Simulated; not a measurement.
# AlCl3 monolayer: gap against applied field, fitted and tested on a withheld row

System: AlCl3 monolayer, 6 Cl and 2 Al in the cell. Cell as run: a = 5.951, b = 5.951, c = 20.669 Å, angles 90.0, 90.0, 120.0°, 8 atoms. From the study “AlCl3 monolayer in a perpendicular field”.

Method: plane-wave DFT, PBE-D3(BJ), built-in PAW; response to a field along the normal, atoms held. The program's warnings: xc potential rough in thin density. Semilocal functionals give gaps that are too small, and excitons are not included.

The smaller of the gaps on the path and on the k-mesh, counted as 0 under 0.03 eV; in a wide-gap layer a fall can come from a state in the tilted vacuum.

The table, with one value held back:

| applied field (V/Å) | gap (eV) |
| --- | --- |
| -0.05 | 5.5249 |
| 0 | 5.5254 |
| 0.05 | ? |
| 0.1 | 5.5234 |
| 0.2 | 5.5178 |
| 0.3 | 5.5085 |

Choose a law, fit it, and give the withheld gap (applied field = 0.05 V/Å).

**Law.** A field shifts band edges to first order where they sit on different layers and to second order through mixing, so the gap is fitted as a parabola in the field. In symbols, E_g = c0 + c1 F + c2 F², with gap in eV.

**Fit.** Least squares on 5 rows gives c0 = 5.52535, c1 = -8.2355e-4 and c2 = -0.184528.

| applied field (V/Å) | computed | fit | computed − fit |
| --- | --- | --- | --- |
| -0.05 | 5.5249 | 5.52493 | -0.00003 |
| 0 | 5.5254 | 5.52535 | 0.00005 |
| 0.1 | 5.5234 | 5.52342 | -0.00002 |
| 0.2 | 5.5178 | 5.51780 | 0.00000 |
| 0.3 | 5.5085 | 5.50850 | 0.00000 |

The linear term is -8.2e-4 eV per V/Å and the quadratic one -0.185 eV per (V/Å)².

**Prediction.** At applied field = 0.05 V/Å the law predicts 5.52485 eV. The computed value is 5.5249 eV, within one unit of its last digit of the prediction. The row lies between fitted rows, so this is an interpolation. The miss is of the size of the rounding of the printed values.

Measured cost of this study's runs, whether or not they are used above (PBE-D3(BJ), AlCl3, 8 atoms, k-mesh 12×12×1, cutoff 420 eV), all on 2 threads of Arm Neoverse V2, shared host:

| run | runs | wall time |
| --- | --- | --- |
| SCF, bands and DOS | 2 | 61 to 63 s each |
| SCF and bands | 4 | 37 to 38 s each |

[Hosts, paths, dates, database ids (printed as entryN), source tags and the programs' standing remarks are cut or masked in the printed files.]

[Maps of the electrostatic potential energy from the program leave out the sawtooth potential of an applied field or a dipole correction, so their vacuum need not be flat; planar profiles and work functions include it.]
